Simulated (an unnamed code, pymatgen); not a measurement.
# What does Mg3RuS look like in a diffractometer?

Space group Pm-3m (no. 221), a = 4.6724 Å.

| site | atom | x | y | z |
| --- | --- | --- | --- | --- |
| 1a | Ru | 0 | 0 | 0 |
| 1b | S | 1/2 | 1/2 | 1/2 |
| 3c | Mg | 1/2 | 1/2 | 0 |

A made-up structure: cell and coordinates come from a PBE relaxation of a made-up starting structure.

Predict the lines for Cu Kα (mean) X-rays, λ = 1.54184 Å, 10° to 150° (lines of intensity 2 or more), with isotropic B of 0.63 Å² (Ru), 0.86 Å² (S) and 0.75 Å² (Mg).

```
 2θ (°)   d (Å)      I       hkl
 18.994  4.6724   16.6       100
 26.987  3.3039  100.0       110
 33.211  2.6976   66.2       111
 38.536  2.3362   67.0       200
 43.301  2.0896    9.0       210
 47.676  1.9075   36.8       211
 55.638  1.6519   41.2       220
 59.338  1.5575    4.4  221, 300
 62.901  1.4775   14.7       310
 66.354  1.4088   22.9       311
 69.718  1.3488   12.7       222
 76.247  1.2487   15.8       321
 82.597  1.1681    5.5       400
 85.733  1.1332    2.3  322, 410
 88.856  1.1013    8.0  411, 330
 91.976  1.0719    8.2       331
 95.102  1.0448   15.6       420
101.410  0.9962    4.3       332
107.862  0.9537   13.1       422
114.558  0.9163   12.6  431, 510
118.038  0.8992    8.2  511, 333
125.377  0.8676    3.1  432, 520
129.302  0.8531    9.6       521
137.927  0.8260    7.9       440
142.820  0.8134    3.0  441, 522
148.341  0.8013   14.5  530, 433
```

The strongest lines are 110 at 26.99°, 200 at 38.54° and 111 at 33.21°. These are simulated lines (pymatgen; kinematic powder X-ray diffraction, neutral independent atoms without anomalous dispersion, Lorentz-polarisation factor of an unpolarised beam without monochromator).

Intensity goes as |F|² × multiplicity × Lorentz-polarisation factor, with F = Σ f exp(−B s²) × Σ exp 2πi(hx + ky + lz) over the elements, s = sin θ/λ (f in electrons):

| hkl | s (Å⁻¹) | Ru: f·T × phase sum | S: f·T × phase sum | Mg: f·T × phase sum | abs F | m | LP | I |
| --- | --- | --- | --- | --- | --- | --- | --- | --- |
| 110 | 0.151 | 37.21 × (1.00) | 12.30 × (1.00) | 9.33 × (-1.00) | 40.2 | 12 | 33.9 | 100.0 |
| 400 | 0.428 | 22.22 × (1.00) | 6.49 × (1.00) | 5.15 × (3.00) | 44.2 | 6 | 3.1 | 5.5 |
| 310 | 0.338 | 26.52 × (1.00) | 7.69 × (1.00) | 6.40 × (-1.00) | 27.8 | 24 | 5.2 | 14.7 |

For 110, |F| is 52 % of what all atoms in phase would give; for 310 it is 52 %.

Predict the lines for neutrons of λ = 1.594 Å, 5° to 80° (lines of intensity 1 or more), with isotropic B of 1.1 Å² (Ru), 1.33 Å² (S) and 1.5 Å² (Mg).

```
2θ (°)   d (Å)      I  hkl
27.919  3.3039   11.6  110
34.369  2.6976  100.0  111
39.894  2.3362   90.9  200
49.395  1.9075    7.7  211
57.693  1.6519   86.0  220
65.287  1.4775    4.6  310
68.907  1.4088   73.6  311
72.441  1.3488   36.6  222
79.321  1.2487    6.7  321
```

The strongest lines are 111 at 34.37°, 200 at 39.89° and 220 at 57.69°. These are simulated lines (pymatgen; kinematic powder neutron diffraction, constant wavelength, bound coherent scattering lengths of natural elements, Lorentz factor 1/(sin² θ cos θ), nuclear scattering alone).

Scattering powers: Ru Z = 44, b = 7.03 fm, S Z = 16, b = 2.847 fm and Mg Z = 12, b = 5.375 fm.

Run times and hardware (Mg3RuS), all on 4 threads of Arm Neoverse V2, shared host:

| program | run | level | atoms | k-mesh | cutoff | wall time |
| --- | --- | --- | --- | --- | --- | --- |
| pymatgen | X-ray powder pattern | – | – | – | – | 1.2 s |
| pymatgen | neutron powder pattern | – | – | – | – | 1.1 s |
| unnamed code | cell relaxation | PBE | 5 | 6×6×6 | 420 eV | 5 s |

[Logs are printed without paths, hosts, clocks, repeated set-up lines and the standing remarks that a program may print on its own settings, such as how far it seeks lower states.]

[A formula made up here can match a known compound.]
